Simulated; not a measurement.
# How strongly the parts of twisted fluorographene bilayer, 52.66° (488 atoms) bind, part 2 of 2

How much energy holds the two parts of twisted fluorographene bilayer, 52.66° (488 atoms) together, how does it fall off with distance, and how much does it hang on the functional?

Kohn-Sham DFT, PBE+D3(BJ), PAW (set soft_2), plane waves.

So far. Step 2 (Single point at the start): The r.m.s. force at the start is 0.37 eV/Å. Step 3 (Relaxation): The relaxation converged after 4 steps, 2.09 eV below its start, with a largest force component of 0.0082 eV/Å.

### Step 6. The upper part alone

The upper part (layer 2) is solved alone in the same way (parts and shifted cells take a small Fermi–Dirac smearing, in case cut bonds close the gap).

input.yaml

```yaml
crystal:
  lattice:
    - [20.3066, 0.0, 0.0]
    - [-10.1533, 17.58603, 0.0]
    - [0.0, 0.0, 25.14]
  atoms:
    - { symbol: C, position: [0.42792, 0.6679, 0.62867] }
    - { symbol: C, position: [0.43339, 0.74447, 0.60924] }
    - { symbol: F, position: [0.42787, 0.66775, 0.68322] }
    - { symbol: F, position: [0.43344, 0.74464, 0.55471] }
    - { symbol: C, position: [0.44425, 0.8974, 0.62916] }
    - { symbol: C, position: [0.44977, 0.97398, 0.60971] }
    [... 232 atom lines left out ...]
    - { symbol: F, position: [0.54259, 0.27462, 0.6838] }
    - { symbol: F, position: [0.54834, 0.35087, 0.55497] }
    - { symbol: C, position: [0.5591, 0.504, 0.62874] }
    - { symbol: C, position: [0.56457, 0.58048, 0.60908] }
    - { symbol: F, position: [0.55905, 0.50407, 0.68329] }
    - { symbol: F, position: [0.56462, 0.58046, 0.55455] }
kpoints:
  mp_grid: { grid: [3, 3, 1] }
hamiltonian:
  xc: pbe
  dispersion: d3bj
scf:
  occupations: { method: fermi_dirac, width: 0.05 }
output:
  forces: true
  eigenvalues: true
  write_density: true
  write_potential: true
  volumetric_format: npy
```

The run is started by

```console
$ dft run input.yaml --threads 32 --pin off --max-ram 143360MiB --backend cuda --events-out ev --progress --plain --runs-dir out
```

Numbers of over 12 decimals in the logs are rounded to 6 here.

What it wrote:

```text
[...]
GPU FFT provider: cuFFT
GPU libraries: cuBLAS 13.8.1, cuFFT 12.4.0, cuSOLVER 12.3.2
[...]
Crystal: 244 atoms, lattice volume = 8977.808 Å³
Basis set: ecut = 420 eV, 175279 PW (Γ), exchange–correlation on 288×288×360 points (8 copies of the dense FFT grid, shifted against one another)
Bands: 915, of which v1, the nominal top of the filled ones, is band 671 counted from 1 (670 counted from 0)
Symmetry: 1 space group operations
[...]
k-points: 5 of 9 (time reversal used)
[...]
GPU buffer pool allocated for 3732480 grid points (all kernels)
[...]
SCF iter   1: F=—  HF=-129113.333279 eV  |F-HF|=—  |Δ(HF+E_count)|=         —  Δρ=4.22e-3  dr2=6.12e-1  ethr=1.77e-3  ⟨swp⟩=7.0  Hψ=19665  notcnv=0  defer=1071
[...]
SCF iter   7: F=—  HF=-129113.220694 eV  |F-HF|=—  |Δ(HF+E_count)|=   1.98e-6  Δρ=4.38e-6  dr2=6.93e-7  ethr=1.46e-9  ⟨swp⟩=2.0  Hψ=5619  notcnv=0  defer=1108
SCF iter   8: F=-129113.220698 eV  HF=-129113.220698 eV  |F-HF|=2.10e-7  |Δ(HF+E_count)|=   4.60e-6  Δρ=1.53e-6  dr2=8.98e-8  ethr=7.45e-12  ⟨swp⟩=32.0  Hψ=55275  notcnv=0
SCF 1 converged in 8 iterations: F = -129113.220698 eV  dr2 = 8.98e-8
[...]
SCF converged after 8 iterations
Free energy (F): -129113.220698 eV
[...]
Internal energy: -129113.220698 eV  (E = F + TS)
E sigma→0 (E₀):  -129113.220698 eV
Fermi energy:    -3.174127 eV
[...]
Σ components = -129113.220698   (vs F -129113.220698, Δ=0.00e0)
--- Forces (eV/Å), atoms counted from 1 ---
[... 244 lines of forces left out ...]
  max |Σ_I F_I| component: 4.58e-4 eV/Å
--- Band table (eV; the first three rows and the last of 5) ---
```

It took 26 s on 1 × NVIDIA GB200 with 32 threads of Arm Neoverse V2, shared host; peak memory 3.5 GiB.

The whole (-258229.297 eV) less the lower (-129113.221 eV) and the upper part (-129113.221 eV) leaves -2.855 eV.

### Step 7. Upper part moved by +0.3 Å

Moving the upper part rigidly maps the well in which it sits.

input.yaml

```yaml
crystal:
  lattice:
    - [20.3066, 0.0, 0.0]
    - [-10.1533, 17.58603, 0.0]
    - [0.0, 0.0, 25.14]
  atoms:
    - { symbol: C, position: [0.08737, 0.8633, 0.391] }
    - { symbol: C, position: [0.0928, 0.79226, 0.3714] }
    - { symbol: F, position: [0.08744, 0.86332, 0.44554] }
    - { symbol: F, position: [0.09274, 0.79224, 0.31685] }
    - { symbol: C, position: [0.15295, 0.01085, 0.39091] }
    - { symbol: C, position: [0.15837, 0.93978, 0.37134] }
    [... 476 atom lines left out ...]
    - { symbol: F, position: [0.54259, 0.27462, 0.69573] }
    - { symbol: F, position: [0.54834, 0.35087, 0.5669] }
    - { symbol: C, position: [0.5591, 0.504, 0.64067] }
    - { symbol: C, position: [0.56457, 0.58048, 0.62101] }
    - { symbol: F, position: [0.55905, 0.50407, 0.69522] }
    - { symbol: F, position: [0.56462, 0.58046, 0.56648] }
kpoints:
  mp_grid: { grid: [3, 3, 1] }
hamiltonian:
  xc: pbe
  dispersion: d3bj
scf:
  occupations: { method: fermi_dirac, width: 0.05 }
output:
  forces: true
  eigenvalues: true
```

What it wrote:

```text
[...]
GPU FFT provider: cuFFT
GPU libraries: cuBLAS 13.8.1, cuFFT 12.4.0, cuSOLVER 12.3.2
[...]
Crystal: 488 atoms, lattice volume = 8977.808 Å³
Basis set: ecut = 420 eV, 175279 PW (Γ), exchange–correlation on 288×288×360 points (8 copies of the dense FFT grid, shifted against one another)
Bands: 1830, of which v1, the nominal top of the filled ones, is band 1342 counted from 1 (1341 counted from 0)
Symmetry: 1 space group operations
[...]
k-points: 5 of 9 (time reversal used)
[...]
GPU buffer pool allocated for 3732480 grid points (all kernels)
[...]
SCF iter   1: F=—  HF=-258229.243428 eV  |F-HF|=—  |Δ(HF+E_count)|=         —  Δρ=6.14e-3  dr2=1.26e0  ethr=1.77e-3  ⟨swp⟩=8.0  Hψ=40970  notcnv=0  defer=2145
[...]
SCF iter   5: F=—  HF=-258229.033454 eV  |F-HF|=—  |Δ(HF+E_count)|=   1.48e-2  Δρ=4.37e-5  dr2=1.31e-4  ethr=7.86e-8  ⟨swp⟩=2.0  Hψ=13452  notcnv=0  defer=891
[...]
SCF iter   9: F=—  HF=-258229.043074 eV  |F-HF|=—  |Δ(HF+E_count)|=   1.54e-6  Δρ=1.70e-6  dr2=1.22e-7  ethr=3.73e-12  ⟨swp⟩=16.0  Hψ=38232  notcnv=0
SCF iter  10: F=-258229.043074 eV  HF=-258229.043074 eV  |F-HF|=1.13e-8  |Δ(HF+E_count)|=   2.53e-7  Δρ=4.95e-7  dr2=1.57e-8  ethr=3.73e-12  ⟨swp⟩=6.2  Hψ=23480  notcnv=0
SCF 1 converged in 10 iterations: F = -258229.043074 eV  dr2 = 1.57e-8
[...]
SCF converged after 10 iterations
Free energy (F): -258229.043074 eV
[...]
Internal energy: -258229.043074 eV  (E = F + TS)
E sigma→0 (E₀):  -258229.043074 eV
Fermi energy:    -0.317662 eV
[...]
Σ components = -258229.043074   (vs F -258229.043074, Δ=0.00e0)
--- Forces (eV/Å), atoms counted from 1 ---
[... 488 lines of forces left out ...]
  max |Σ_I F_I| component: 2.24e-5 eV/Å
--- Band table (eV; the first three rows and the last of 5) ---
```

Wall time 40 s (1 × NVIDIA GB200 with 32 threads); peak memory 3.2 GiB; 85 s of CPU time.

Upper part moved by +0.3 Å: the energy stands 0.254 eV above that of the reference.

### Step 8. Upper part moved by -0.3 Å

Another point of the curve.

Input and log are left out; they have the form of those shown for this kind of step.

It took 37 s on 1 × NVIDIA GB200 with 32 threads of Arm Neoverse V2, shared host; peak memory 3.3 GiB; 79 s of CPU time.

Upper part moved by -0.3 Å: the energy stands 0.889 eV above that of the reference.

### Step 9. Upper part moved by +0.8 Å

Another point of the curve.

Input and log are left out; they have the form of those shown for this kind of step.

It took 37 s on 1 × NVIDIA GB200 with 32 threads of Arm Neoverse V2, shared host; peak memory 3.2 GiB; 79 s of CPU time.

Upper part moved by +0.8 Å: the energy stands 1.03 eV above that of the reference.

### Step 10. Upper part moved by +1.6 Å

Another point of the curve.

Input and log are left out; they have the form of those shown for this kind of step.

The job ended after 37 s (1 × NVIDIA GB200 with 32 threads of Arm Neoverse V2, shared host; peak memory 3.2 GiB; 79 s of CPU time).

Upper part moved by +1.6 Å: the energy stands 1.87 eV above that of the reference.

### Step 11. Upper part moved by +3 Å

Another point of the curve.

Input and log are left out; they have the form of those shown for this kind of step.

The job ended after 35 s (1 × NVIDIA GB200 with 32 threads of Arm Neoverse V2, shared host; peak memory 3.1 GiB).

Upper part moved by +3 Å: the energy stands 2.42 eV above that of the reference.

### Step 12. Whole cell, r2SCAN+D4

The three cells are solved again with another functional, at the same geometry, to see how much of the binding hangs on it.

This step: Kohn-Sham DFT, r2SCAN+D4, PAW (set soft_2), plane waves.

input.yaml

```yaml
crystal:
  lattice:
    - [20.3066, 0.0, 0.0]
    - [-10.1533, 17.58603, 0.0]
    - [0.0, 0.0, 25.14]
  atoms:
    [... the 488 atom lines of step 4 ...]
kpoints:
  mp_grid: { grid: [3, 3, 1] }
hamiltonian:
  xc: r2scan
  dispersion: d4
scf:
  occupations: { method: fixed }
output:
  forces: true
```

What it wrote:

```text
[...]
GPU FFT provider: cuFFT
GPU libraries: cuBLAS 13.8.1, cuFFT 12.4.0, cuSOLVER 12.3.2
[...]
Crystal: 488 atoms, lattice volume = 8977.808 Å³
Basis set: ecut = 500 eV, 227551 PW (Γ), exchange–correlation on 600×600×768 points (64 copies of the dense FFT grid, shifted against one another)
Bands: 1830, of which v1, the nominal top of the filled ones, is band 1342 counted from 1 (1341 counted from 0)
Symmetry: 1 space group operations
[...]
k-points: 5 of 9 (time reversal used)
[...]
GPU buffer pool allocated for 4320000 grid points (all kernels)
[...]
SCF iter   1: F=—  HF=-258735.054356 eV  |F-HF|=—  |Δ(HF+E_count)|=         —  Δρ=1.00e-2  dr2=5.70e0  dr2_τ=5.08e1  ethr=1.77e-3  ⟨swp⟩=6.0  Hψ=34278  notcnv=0  defer=2425
[...]
SCF iter  10: F=-258744.692259 eV  HF=-258744.692259 eV  |F-HF|=4.25e-9  |Δ(HF+E_count)|=   1.76e-7  Δρ=3.80e-7  dr2=9.03e-9  dr2_τ=9.67e-10  ethr=1.35e-12  ⟨swp⟩=1.2  Hψ=34117  notcnv=0
[...]
SCF 1 converged in 10 iterations: F = -258744.692259 eV  dr2 = 9.03e-9
[...]
SCF converged after 10 iterations
an eigenvalue changed by more than its tolerance at an iteration that met the thresholds in force, so the SCF went on 1 time: the last check found none over its tolerance
Free energy (F): -258744.692259 eV
[...]
Internal energy: -258744.692259 eV  (E = F + TS)
E sigma→0 (E₀):  -258744.692259 eV
Fermi energy:    -2.251492 eV
[...]
--- Forces (eV/Å), atoms counted from 1 ---
[... 488 lines of forces left out ...]
  max |Σ_I F_I| component: 2.91e-5 eV/Å
```

It took 71 s on 1 × NVIDIA GB200 with 32 threads; peak memory 12 GiB.

### Step 13. Lower part, r2SCAN+D4

A part alone at that level.

input.yaml, the sections that differ from step 12:

```yaml
crystal:
  lattice:
    - [20.3066, 0.0, 0.0]
    - [-10.1533, 17.58603, 0.0]
    - [0.0, 0.0, 25.14]
  atoms:
    [... the 244 atom lines of step 5 ...]
scf:
  occupations: { method: fermi_dirac, width: 0.05 }
# kpoints, hamiltonian, output: as in step 12
```

What it wrote:

```text
[...]
GPU FFT provider: cuFFT
GPU libraries: cuBLAS 13.8.1, cuFFT 12.4.0, cuSOLVER 12.3.2
[...]
Crystal: 244 atoms, lattice volume = 8977.808 Å³
Basis set: ecut = 500 eV, 227551 PW (Γ), exchange–correlation on 600×600×768 points (64 copies of the dense FFT grid, shifted against one another)
Bands: 915, of which v1, the nominal top of the filled ones, is band 671 counted from 1 (670 counted from 0)
Symmetry: 1 space group operations
[...]
k-points: 5 of 9 (time reversal used)
[...]
GPU buffer pool allocated for 4320000 grid points (all kernels)
[...]
SCF iter   1: F=—  HF=-129365.813590 eV  |F-HF|=—  |Δ(HF+E_count)|=         —  Δρ=7.18e-3  dr2=3.13e0  dr2_τ=2.53e1  ethr=1.77e-3  ⟨swp⟩=8.0  Hψ=20316  notcnv=0  defer=970
[...]
SCF iter   9: F=-129370.657791 eV  HF=-129370.657791 eV  |F-HF|=9.25e-8  |Δ(HF+E_count)|=   7.47e-8  Δρ=8.08e-7  dr2=2.18e-8  dr2_τ=5.88e-9  ethr=7.45e-12  ⟨swp⟩=4.0  Hψ=13355  notcnv=0
SCF 1 converged in 9 iterations: F = -129370.657791 eV  dr2 = 2.18e-8
[...]
SCF converged after 9 iterations
Free energy (F): -129370.657791 eV
[...]
Internal energy: -129370.657791 eV  (E = F + TS)
E sigma→0 (E₀):  -129370.657791 eV
Fermi energy:    -3.274091 eV
[...]
--- Forces (eV/Å), atoms counted from 1 ---
[... 244 lines of forces left out ...]
  max |Σ_I F_I| component: 5.46e-5 eV/Å
```

It took 21 s on 1 × NVIDIA GB200 with 32 threads; peak memory 3.1 GiB.

### Step 14. Upper part, r2SCAN+D4

A part alone at that level.

Changes to input.yaml since step 13:

```diff
@@ -6,3 +6,3 @@
   atoms:
-    [... the 244 atom lines of step 5 ...]
+    [... the 244 atom lines of step 6 ...]
 kpoints:
```

What it wrote:

```text
[...]
GPU FFT provider: cuFFT
GPU libraries: cuBLAS 13.8.1, cuFFT 12.4.0, cuSOLVER 12.3.2
[...]
Crystal: 244 atoms, lattice volume = 8977.808 Å³
Basis set: ecut = 500 eV, 227551 PW (Γ), exchange–correlation on 600×600×768 points (64 copies of the dense FFT grid, shifted against one another)
Bands: 915, of which v1, the nominal top of the filled ones, is band 671 counted from 1 (670 counted from 0)
Symmetry: 1 space group operations
[...]
k-points: 5 of 9 (time reversal used)
[...]
GPU buffer pool allocated for 4320000 grid points (all kernels)
[...]
SCF iter   1: F=—  HF=-129365.816738 eV  |F-HF|=—  |Δ(HF+E_count)|=         —  Δρ=7.17e-3  dr2=3.13e0  dr2_τ=2.53e1  ethr=1.77e-3  ⟨swp⟩=8.0  Hψ=20357  notcnv=0  defer=967
[...]
SCF iter   9: F=-129370.658040 eV  HF=-129370.658040 eV  |F-HF|=9.27e-8  |Δ(HF+E_count)|=   8.03e-8  Δρ=7.95e-7  dr2=2.07e-8  dr2_τ=5.89e-9  ethr=7.45e-12  ⟨swp⟩=4.0  Hψ=13355  notcnv=0
SCF 1 converged in 9 iterations: F = -129370.658040 eV  dr2 = 2.07e-8
[...]
SCF converged after 9 iterations
Free energy (F): -129370.658040 eV
[...]
Internal energy: -129370.658040 eV  (E = F + TS)
E sigma→0 (E₀):  -129370.658040 eV
Fermi energy:    -3.274051 eV
[...]
Σ components = -129370.658040   (vs F -129370.658040, Δ=0.00e0)
--- Forces (eV/Å), atoms counted from 1 ---
[... 244 lines of forces left out ...]
  max |Σ_I F_I| component: 2.93e-5 eV/Å
```

Run time: 21 s. Hardware: 1 × NVIDIA GB200 with 32 threads; peak memory 3.2 GiB; 62 s of CPU time.

At this level the whole less its parts is -3.376 eV.

### Step 15. Whole cell, revPBE+D3(BJ)

The three cells are solved again with another functional, at the same geometry, to see how much of the binding hangs on it.

This step: Kohn-Sham DFT, revPBE+D3(BJ), PAW (set soft_2), plane waves.

Input and log are left out; they have the form of those shown for this kind of step.

Elapsed: 31 s, on 1 × NVIDIA GB200 with 32 threads of Arm Neoverse V2, shared host; peak memory 3.4 GiB; 68 s of CPU time.

### Step 16. Lower part, revPBE+D3(BJ)

A part alone at that level.

Input and log are left out; they have the form of those shown for this kind of step.

It took 12 s on 1 × NVIDIA GB200 with 32 threads of Arm Neoverse V2, shared host; peak memory 2.7 GiB; 52 s of CPU time.

That memory is the host's; the program planned 178 GiB on the GPU.

### Step 17. Upper part, revPBE+D3(BJ)

A part alone at that level.

Changes to input.yaml since step 14:

```diff
@@ -10,4 +10,4 @@
 hamiltonian:
-  xc: r2scan
-  dispersion: d4
+  xc: revpbe
+  dispersion: d3bj
 scf:
```

What it wrote:

```text
[...]
device memory: the entry about to start is reckoned to put 178.2 GiB on a device that reports 182.5 GiB free
GPU FFT provider: cuFFT
GPU libraries: cuBLAS 13.8.1, cuFFT 12.4.0, cuSOLVER 12.3.2
[...]
Crystal: 244 atoms, lattice volume = 8977.808 Å³
Basis set: ecut = 420 eV, 175279 PW (Γ), exchange–correlation on 288×288×360 points (8 copies of the dense FFT grid, shifted against one another)
Bands: 915, of which v1, the nominal top of the filled ones, is band 671 counted from 1 (670 counted from 0)
Symmetry: 1 space group operations
[...]
k-points: 5 of 9 (time reversal used)
[...]
GPU buffer pool allocated for 3732480 grid points (all kernels)
[...]
SCF iter   1: F=—  HF=-129430.382722 eV  |F-HF|=—  |Δ(HF+E_count)|=         —  Δρ=4.86e-3  dr2=9.22e-1  ethr=1.77e-3  ⟨swp⟩=8.0  Hψ=19879  notcnv=0  defer=833
[...]
SCF iter   9: F=-129430.256237 eV  HF=-129430.256237 eV  |F-HF|=1.07e-8  |Δ(HF+E_count)|=   1.08e-6  Δρ=1.20e-6  dr2=7.96e-8  ethr=7.45e-12  ⟨swp⟩=4.0  Hψ=12694  notcnv=0
SCF 1 converged in 9 iterations: F = -129430.256237 eV  dr2 = 7.96e-8
[...]
SCF converged after 9 iterations
Free energy (F): -129430.256237 eV
[...]
Internal energy: -129430.256237 eV  (E = F + TS)
E sigma→0 (E₀):  -129430.256237 eV
Fermi energy:    -3.006035 eV
[...]
Σ components = -129430.256237   (vs F -129430.256237, Δ=0.00e0)
--- Forces (eV/Å), atoms counted from 1 ---
[... 244 lines of forces left out ...]
  max |Σ_I F_I| component: 4.51e-4 eV/Å
```

Elapsed: 12 s, on 1 × NVIDIA GB200 with 32 threads; peak memory 2.8 GiB; 52 s of CPU time.

That memory is the host's; the program planned 178 GiB on the GPU.

At this level the whole less its parts is -2.820 eV.

### Step 18. Whole cell, LDA

The three cells are solved again with another functional, at the same geometry, to see how much of the binding hangs on it.

This step: Kohn-Sham DFT, LDA, PAW (set soft_2), plane waves.

Input and log are left out; they have the form of those shown for this kind of step.

Elapsed: 27 s, on 1 × NVIDIA GB200 with 32 threads of Arm Neoverse V2, shared host; peak memory 3.3 GiB.

### Step 19. Lower part, LDA

A part alone at that level.

Input and log are left out; they have the form of those shown for this kind of step.

The job ended after 11 s (1 × NVIDIA GB200 with 32 threads of Arm Neoverse V2, shared host; peak memory 2.6 GiB).

That memory is the host's; the program planned 178 GiB on the GPU.

### Step 20. Upper part, LDA

A part alone at that level.

Input and log are left out; they have the form of those shown for this kind of step.

Elapsed: 11 s, on 1 × NVIDIA GB200 with 32 threads of Arm Neoverse V2, shared host; peak memory 2.6 GiB; 49 s of CPU time.

That memory is the host's; the program planned 178 GiB on the GPU.

At this level the whole less its parts is -1.506 eV.

### Step 21. Interaction energy

Whole cell less its two parts, each frozen at the geometry of the whole and solved in the same cell with the same functional, so that energy zeros cancel. The upper part is 'layer 2' and the lower part 'layer 1'. The nearest atoms of the two parts stand 2.79 Å apart. The face is 357.1 Å².

```csv
functional,interaction energy (eV),"of it, the added dispersion term (eV)",per area (meV/Å²),per area (J/m²),per atom of the upper part (meV)
PBE+D3(BJ),-2.855,-3.067,-8.0,-0.13,-11.7
r2SCAN+D4,-3.376,-2.311,-9.5,-0.15,-13.8
revPBE+D3(BJ),-2.820,-4.370,-7.9,-0.13,-11.6
LDA,-1.506,-,-4.2,-0.07,-6.2
```

### Step 22. Energy against separation

The upper part is moved rigidly along the normal from its place in the reference.

```csv
shift (Å),energy change (eV),per area (meV/Å²),share of the binding lost (%),gap (eV)
-0.3,0.889,2.49,-,3.08
+0.0,0.000,0.00,-,3.10
+0.3,0.254,0.71,9,3.11
+0.8,1.035,2.90,36,3.13
+1.6,1.872,5.24,66,3.17
+3.0,2.420,6.78,85,3.20
```

### Step 23. Levels of whole and parts

```csv
cell,gap (eV),"vacuum level at the upper face, over the highest filled level, or over E_F where no gap is given (eV)",moment (μB)
whole,3.10,7.70,no spin
lower part,3.21,7.69,no spin
upper part,3.21,7.70,no spin
```

### Step 24. Outcome

The parts bind with 8.0 meV/Å² (2.86 eV for the cell) at the level PBE+D3(BJ). The added dispersion term contributes -3.067 eV, the functional itself 0.212 eV. At this one geometry the functionals range from -9.5 (r2SCAN+D4) to -4.2 meV/Å² (LDA). The curvature over ±0.3 Å is 0.57×10²⁰ N/m³, and the energy rises faster on the near side. At +3.0 Å, 85 % of the binding is lost; the shift also narrows the vacuum to the periodic image. On the run's k-points the gap of the whole, 3.10 eV, lies 0.11 eV under the smaller of the parts'.

Caveats: The functionals run at their own default cutoffs. The parts are frozen, so the energy of their deformation isn't counted. No correction is made for dipoles across the vacuum, and the parts also feel their periodic images through it.

The DFT runs together took 11 min of wall time.

[Logs are printed without paths, hosts, clocks, repeated set-up lines and the standing remarks that a program may print on its own settings, such as how far it seeks lower states.]

[Hosts, paths, dates, database ids (printed as entryN), source tags and the programs' standing remarks are cut or masked in the printed files.]
